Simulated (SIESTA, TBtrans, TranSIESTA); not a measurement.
# Transport through Ni(111) with the stacking steps - -, part 2 of 5

A study of how the conductance of Ni(111) with the stacking steps - - changes with the level of theory. The current runs along the third cell vector; the first and last atoms are layers of the leads.

SIESTA 5.4.2, TranSIESTA 5.4.2 and TBtrans 5.4.2; PBE, numerical atomic orbitals (DZP), PseudoDojo norm-conserving files converted to PSML; other levels are named step by step (the session's first sound run).

So far. Step 2 (One principal layer of the lead): SIESTA lists orbital radii in bohr. The longest on the lead's atoms, 6.17 bohr, is 3.26 Å, so two such orbitals overlap up to 6.53 Å; the nearest atoms of layers two apart are 14.30 Å apart. The projectors of the pseudopotentials let the Hamiltonian reach a little farther than the overlap.

## (3) Self-consistent junction, 0 V, case PBE, DZP

This step: PBE, numerical atomic orbitals (DZP), PseudoDojo norm-conserving files converted to PSML; open system by non-equilibrium Green functions (TranSIESTA 5.4.2).

The scattering region is made self-consistent with the leads attached; the density comes from a contour in the complex plane, and the charge is free to flow in or out.

DEV.fdf reads:

```
SystemLabel DEV
NumberOfAtoms 22
NumberOfSpecies 1
%block ChemicalSpeciesLabel
  1 28 Ni
%endblock ChemicalSpeciesLabel
LatticeConstant 1.0 Ang
%block LatticeVectors
  2.489016 0.000000 0.000000
  1.244508 2.155551 0.000000
  0.000000 0.000000 44.710005
%endblock LatticeVectors
AtomicCoordinatesFormat Ang
%block AtomicCoordinatesAndAtomicSpecies
  0.000000 0.000000 1.016136 1
  1.244508 0.718517 3.048409 1
  2.489016 1.437034 5.080682 1
  0.000000 0.000000 7.112955 1
  1.244508 0.718517 9.145228 1
  2.489016 1.437034 11.177501 1
  0.000000 0.000000 13.209774 1
  1.244508 0.718517 15.242047 1
  2.489016 1.437034 17.274320 1
  1.244508 0.718517 19.306593 1
  0.000000 0.000000 21.338866 1
  1.244508 0.718517 23.371139 1
  2.489016 1.437034 25.403412 1
  0.000000 0.000000 27.435685 1
  1.244508 0.718517 29.467958 1
  2.489016 1.437034 31.500231 1
  0.000000 0.000000 33.532504 1
  1.244508 0.718517 35.564777 1
  2.489016 1.437034 37.597050 1
  0.000000 0.000000 39.629322 1
  1.244508 0.718517 41.661595 1
  2.489016 1.437034 43.693868 1
%endblock AtomicCoordinatesAndAtomicSpecies
%block DM.InitSpin
  1 0.70
  2 0.70
  3 0.70
  4 0.70
  5 0.70
  6 0.70
  7 0.70
  8 0.70
  9 0.70
  10 0.70
  11 0.70
  12 0.70
  13 0.70
  14 0.70
  15 0.70
  16 0.70
  17 0.70
  18 0.70
  19 0.70
  20 0.70
  21 0.70
  22 0.70
%endblock DM.InitSpin
XC.Functional GGA
XC.Authors PBE
PAO.BasisSize DZP
PAO.EnergyShift 0.01 Ry
PAO.SplitNorm 0.15
Mesh.Cutoff 300 Ry
ElectronicTemperature 300 K
Spin polarized
MaxSCFIterations 200
SCF.MustConverge true
SCF.DM.Tolerance 0.002
SCF.H.Tolerance 0.03 eV
TS.SCF.DM.Tolerance 0.0001
TS.SCF.H.Tolerance 2.205e-04 Ry
SCF.Mixer.Method Pulay
SCF.Mixer.Weight 0.05
SCF.Mixer.History 10
WriteMullikenPop 1
%block kgrid.MonkhorstPack
  10 0 0 0.0
  0 10 0 0.0
  0 0 2 0.0
%endblock kgrid.MonkhorstPack
%block TS.Elecs
  Left
  Right
%endblock TS.Elecs
%block TS.Elec.Left
  HS ELEC.TSHS
  DM-init bulk
  chemical-potential Left
  semi-inf-direction -A3
  electrode-position 1
  bulk true
  Eta 0.0001 eV
  Out-of-core true
  tbt.Out-of-core false
%endblock TS.Elec.Left
%block TS.Elec.Right
  HS ELEC.TSHS
  DM-init bulk
  chemical-potential Right
  semi-inf-direction +A3
  electrode-position end -1
  bulk true
  Eta 0.0001 eV
  Out-of-core true
  tbt.Out-of-core false
%endblock TS.Elec.Right
%block TS.ChemPots
  Left
  Right
%endblock TS.ChemPots
%block TS.ChemPot.Left
  mu V/2
  contour.eq
    begin
      C-Left
      T-Left
    end
%endblock TS.ChemPot.Left
%block TS.Contour.C-Left
  part circle
  from -130.0 eV + V/2 to -10 kT + V/2
  points 40
  method g-legendre
%endblock TS.Contour.C-Left
%block TS.Contour.T-Left
  part tail
  from prev to inf
  points 10
  method g-fermi
%endblock TS.Contour.T-Left
%block TS.ChemPot.Right
  mu -V/2
  contour.eq
    begin
      C-Right
      T-Right
    end
%endblock TS.ChemPot.Right
%block TS.Contour.C-Right
  part circle
  from -130.0 eV - V/2 to -10 kT - V/2
  points 40
  method g-legendre
%endblock TS.Contour.C-Right
%block TS.Contour.T-Right
  part tail
  from prev to inf
  points 10
  method g-fermi
%endblock TS.Contour.T-Right
TS.Elecs.Neglect.Principal true
TS.Contours.Eq.Pole 2.5 eV
%block TS.Contours.nEq
  neq
%endblock TS.Contours.nEq
%block TS.Contour.nEq.neq
  part line
  from -|V|/2 - 5 kT to |V|/2 + 5 kT
  delta 0.02 eV
  method mid-rule
%endblock TS.Contour.nEq.neq
Diag.ParallelOverK true
SaveElectrostaticPotential true
DM.UseSaveDM true
SolutionMethod transiesta
TS.Voltage 0 eV
TS.SCF.dQ.Converge false
TS.Contours.nEq.Eta 0.005 eV
```

Started as:

```console
$ OMP_NUM_THREADS=1 mpirun -n 8 siesta DEV.fdf > dzp.scf0.out
```

What it wrote:

```text
[set-up: chosen lines alone; mixer, timer, moment and ruler lines and repeats of a warning are left out throughout]
                           *  WELCOME TO SIESTA  *
reinit: Reading from file DEV.fdf
reinit: System Label: DEV
Semicore shell(s) with  8 electrons included in the valence for Ni
# WARNING: This information might be incomplete!
siesta: System type = bulk
initatomlists: Number of atoms, orbitals, and projectors:     22   418   396
redata: Spin configuration                          = collinear
redata: Mesh Cutoff                                 =   300.0000 Ry
redata: Max. number of SCF Iter                     =      200
Total number of electrons:   396.000000
siesta: k-grid: Number of k-points = 116
Electrode: Left has very few k-points in the semi-infinite direction, at least 20 is recommended.
ts: Voltage                                         =    0.0000 Volts
ts: Electronic temperature                          =  300.000000 K
ts: Solution method                                 =    BTD
ts:           >> Electrodes <<
ts: >> Left
ts:   Semi-infinite direction for electrode         = negative wrt. E3
ts:   Chemical shift                                =    0.000000 eV
ts:   Electronic temperature                        =  300.000000 K
ts:   Bulk H, S in electrode region                 =    T
ts: >> Right
ts:   Semi-infinite direction for electrode         = positive wrt. E3
ts:   Chemical shift                                =    0.000000 eV
ts:   Electronic temperature                        =  300.000000 K
ts:   Bulk H, S in electrode region                 =    T
ts:            >> Residual contour <<
ts:    Number of poles                              =   16
ts:          >> Equilibrium contour <<
 Left principal cell is perfect!
 Right principal cell is perfect!
Attempting to read DM, EDM from TSDE file... Failed...
Attempting to read DM from file... Failed...
transiesta: Initialization run using siesta
InitMesh: MESH = 24 x 24 x 480 = 276480
InitMesh: Mesh cutoff (required, used) =   300.000   318.548 Ry
[...]
iscf     Eharris(eV)        E_KS(eV)     FreeEng(eV)     dDmax    Ef(eV) dHmax(eV)
   scf:    1  -100189.867402  -100338.239870  -100338.317698  0.757881 -0.933977 30.316383
   scf:    2   -95686.098929   -98811.982016   -98812.062528  0.150658 -1.837205926.956184
   scf:    3   -95865.013594   -99583.309798   -99583.385181  0.235671 -1.287265668.566369
   scf:    4   -99743.257210   -99678.150496   -99678.218823  0.046150 -1.205926596.030122
   scf:    5  -100309.584433  -100134.104849  -100134.174659  0.226285 -2.640129365.569091
   scf:    6  -100090.009352  -100222.227216  -100222.306385  0.199607 -4.138128227.893169
   scf:    7  -100224.562348  -100248.052025  -100248.134985  0.032021 -4.276635192.016011
   scf:    8  -100348.964189  -100302.105283  -100302.192152  0.029010 -4.312338164.427867
   scf:    9  -100359.201475  -100332.343472  -100332.432106  0.018101 -4.360873150.252742
   scf:   10  -100403.427116  -100370.877842  -100370.968088  0.018057 -4.347288115.679705
   scf:   11  -100433.341202  -100409.297186  -100409.389382  0.023398 -4.327379 47.762265
   scf:   12  -100385.621819  -100413.321648  -100413.414993  0.037500 -4.318804 51.541606
[... 105 further cycles ...]
ts-scf:   43  -117587.743473  -117587.735915  -117587.735915  0.000126 -4.293777  0.023298
ts-q:         D        E1        C1        E2        C2         dQ    Qup-Qdn
ts-q:   179.897   107.898     0.103   107.898     0.102  0.390E-05  0.153E+02
ts-scf:   44  -117587.729331  -117587.732662  -117587.732662  0.000518 -4.293777  0.007992
ts-q:   179.897   107.898     0.103   107.898     0.102 -0.876E-04  0.153E+02
ts-scf:   45  -117587.723637  -117587.728180  -117587.728180  0.001101 -4.293777  0.009991
ts-q:   179.897   107.898     0.103   107.898     0.102  0.182E-04  0.153E+02
ts-scf:   46  -117587.743144  -117587.735623  -117587.735623  0.000777 -4.293777  0.012602
ts-q:   179.897   107.898     0.103   107.898     0.102  0.946E-04  0.153E+02
ts-scf:   47  -117587.738697  -117587.737132  -117587.737132  0.000351 -4.293777  0.020165
ts-q:   179.897   107.898     0.103   107.898     0.102 -0.209E-03  0.153E+02
ts-scf:   48  -117587.713262  -117587.725309  -117587.725309  0.000882 -4.293777  0.024198
ts-q:   179.897   107.898     0.103   107.898     0.102  0.832E-04  0.153E+02
ts-scf:   49  -117587.726791  -117587.725946  -117587.725946  0.000424 -4.293777  0.020294
ts-q:   179.897   107.898     0.103   107.898     0.102  0.640E-04  0.153E+02
ts-scf:   50  -117587.727554  -117587.726755  -117587.726755  0.000796 -4.293777  0.016573
ts-q:   179.897   107.898     0.103   107.898     0.102 -0.593E-04  0.153E+02
ts-scf:   51  -117587.725001  -117587.725923  -117587.725923  0.000415 -4.293777  0.003566
ts-q:   179.897   107.898     0.103   107.898     0.102 -0.829E-04  0.153E+02
ts-scf:   52  -117587.719846  -117587.722893  -117587.722893  0.000463 -4.293777  0.002273
ts-q:   179.897   107.898     0.103   107.898     0.102 -0.828E-04  0.153E+02
ts-scf:   53  -117587.722581  -117587.722737  -117587.722737  0.000119 -4.293777  0.001380
ts-q:   179.897   107.898     0.103   107.898     0.102 -0.783E-04  0.153E+02
ts-scf:   54  -117587.723329  -117587.723031  -117587.723031  0.000042 -4.293777  0.000687
SCF Convergence by DM+H criterion
max |DM_out - DM_in|         :     0.0000423617
max |H_out - H_in|      (eV) :     0.0006870560
     Q(TS) - Q(dev)          :    -0.0000783429
SCF cycle converged after 54 iterations
[...]
siesta: E_KS(eV) =          -100419.6989
[...]
Max    0.155239    constrained
[...]
Max    0.018030    constrained
[...]
transiesta: Charge distribution, target =    396.00000
Total charge                  [Q]  :    205.63628    190.36364    395.99992
Device                        [D]  :     93.40238     86.49465
Left                          [E1] :    56.03002     51.86796
Left                 / device [C1] :     0.05862      0.04419
Right                         [E2] :    56.03002     51.86796
Right                / device [C2] :     0.05768      0.04444
Other                         [O]  :      0.05757      0.04445
Excess charge                [dQ]  : -7.83429E-05
[...]
siesta: Final energy (eV):
siesta:  Band Struct. =  -15163.175651
siesta:       Kinetic =   47441.047567
siesta:       Hartree =   27726.397210
siesta:         Edftu =       0.000000
siesta:       Eso     =       0.000000
siesta:    Ext. field =       0.000000
siesta:         Exch. =  -12173.118595
siesta:         Corr. =    -662.317643
siesta:     Bulk bias =       0.000000
siesta:   Exch.-corr. =  -12835.436237
siesta:  Ion-electron = -104757.041940
siesta:       Ion-ion =  -57994.665480
siesta:       Ekinion =       0.000000
siesta: D3 dispersion =       0.000000
siesta:         Total = -100419.698880
ts:         E-dN  =       0.000000
ts:     Band Stru =   -6884.417034
ts:       Kinetic =   21567.250195
ts:      Ion-elec =  -96051.268719
ts:         Total = -117587.723031
siesta:         Fermi =      -4.293777
siesta: Atomic forces (eV/Ang):
siesta:      1    0.000000   -0.000000    0.000099
siesta:      2   -0.000000   -0.000000    0.011028
siesta:      3   -0.000000   -0.000000    0.000525
siesta:      4    0.000001    0.000000   -0.009817
siesta:      5    0.000002    0.000001    0.006012
siesta:      6    0.000007    0.000004    0.155239
siesta:      7   -0.000020   -0.000012   -0.000971
siesta:      8   -0.000019   -0.000011    0.018030
siesta:      9   -0.000098   -0.000057    0.012368
siesta:     10   -0.000001   -0.000001   -0.011430
siesta:     11    0.000100    0.000058   -0.013549
siesta:     12    0.000019    0.000011   -0.007207
siesta:     13    0.000017    0.000010   -0.003033
siesta:     14   -0.000011   -0.000006    0.005499
siesta:     15    0.000003    0.000002   -0.010114
siesta:     16   -0.000001   -0.000000   -0.002573
siesta:     17    0.000006    0.000003   -0.139003
siesta:     18   -0.000002   -0.000001   -0.008518
siesta:     19   -0.000001   -0.000000    0.009842
siesta:     20    0.000000    0.000000   -0.000547
siesta:     21    0.000000    0.000000   -0.011042
siesta:     22   -0.000000   -0.000000   -0.000112
siesta: ----------------------------------------
siesta:    Tot    0.000000   -0.000000    0.000728
[...]
WARNING: BASIS_ENTHALPY and BASIS_HARRIS_ENTHALPY files are deprecated. They will be removed in future releases.
[...]
Mulliken Atomic Populations:
Atom #   charge [q] valence [e]      Sz [e]  Species
     1     0.000006   17.999994    0.695874  Ni
     2    -0.000012   18.000012    0.695841  Ni
     3     0.000006   17.999994    0.695874  Ni
     4     0.000006   17.999994    0.695874  Ni
     5     0.000025   17.999975    0.695808  Ni
     6    -0.000420   18.000420    0.696562  Ni
     7    -0.000172   18.000172    0.696753  Ni
     8    -0.004281   18.004281    0.687876  Ni
     9     0.009268   17.990732    0.694057  Ni
    10    -0.008826   18.008826    0.680815  Ni
    11     0.009292   17.990708    0.694096  Ni
    12    -0.004141   18.004141    0.687898  Ni
    13    -0.000557   18.000557    0.696056  Ni
    14    -0.000080   18.000080    0.694422  Ni
    15    -0.000085   18.000085    0.694502  Ni
    16     0.000094   17.999906    0.695100  Ni
    17    -0.000035   18.000035    0.695935  Ni
    18    -0.000016   18.000016    0.695841  Ni
    19     0.000006   17.999994    0.695874  Ni
    20     0.000006   17.999994    0.695874  Ni
    21    -0.000012   18.000012    0.695840  Ni
    22     0.000006   17.999994    0.695874  Ni
-------------------------------------------
 Total     0.000078               15.272645
[...]
Job completed
Job completed
```

Elapsed: 38 min, on 8 MPI ranks of Arm Neoverse N1, shared host; peak memory 1.7 GiB.

Numbers from this step:

| Property | Result |
| --- | --- |
| orbitals | 418 |
| excess charge of the open region | -7.83e-5 e |

Mulliken moment by atom:

```csv
atom,Mulliken moment (μB)
Ni1,0.696
Ni2,0.696
Ni3,0.696
Ni4,0.696
Ni5,0.696
Ni6,0.696
Ni7,0.696
Ni8,0.688
Ni9,0.694
Ni10,0.681
Ni11,0.694
Ni12,0.688
Ni13,0.696
Ni14,0.694
Ni15,0.694
Ni16,0.696
Ni17,0.696
Ni18,0.696
Ni19,0.696
Ni20,0.696
Ni21,0.696
Ni22,0.696
```

The open region is not held to a fixed charge; it ends 7.8e-5 electron under neutrality, which is small.

[end of part 2 of 5]

[Logs are printed without paths, hosts, clocks, repeated set-up lines and the standing remarks that a program may print on its own settings, such as how far it seeks lower states.]

[Hosts, paths, dates, database ids (printed as entryN), source tags and the programs' standing remarks are cut or masked in the printed files.]

[The hand estimate by Mott's formula is printed only where it lies within 25 % of the full integral.]
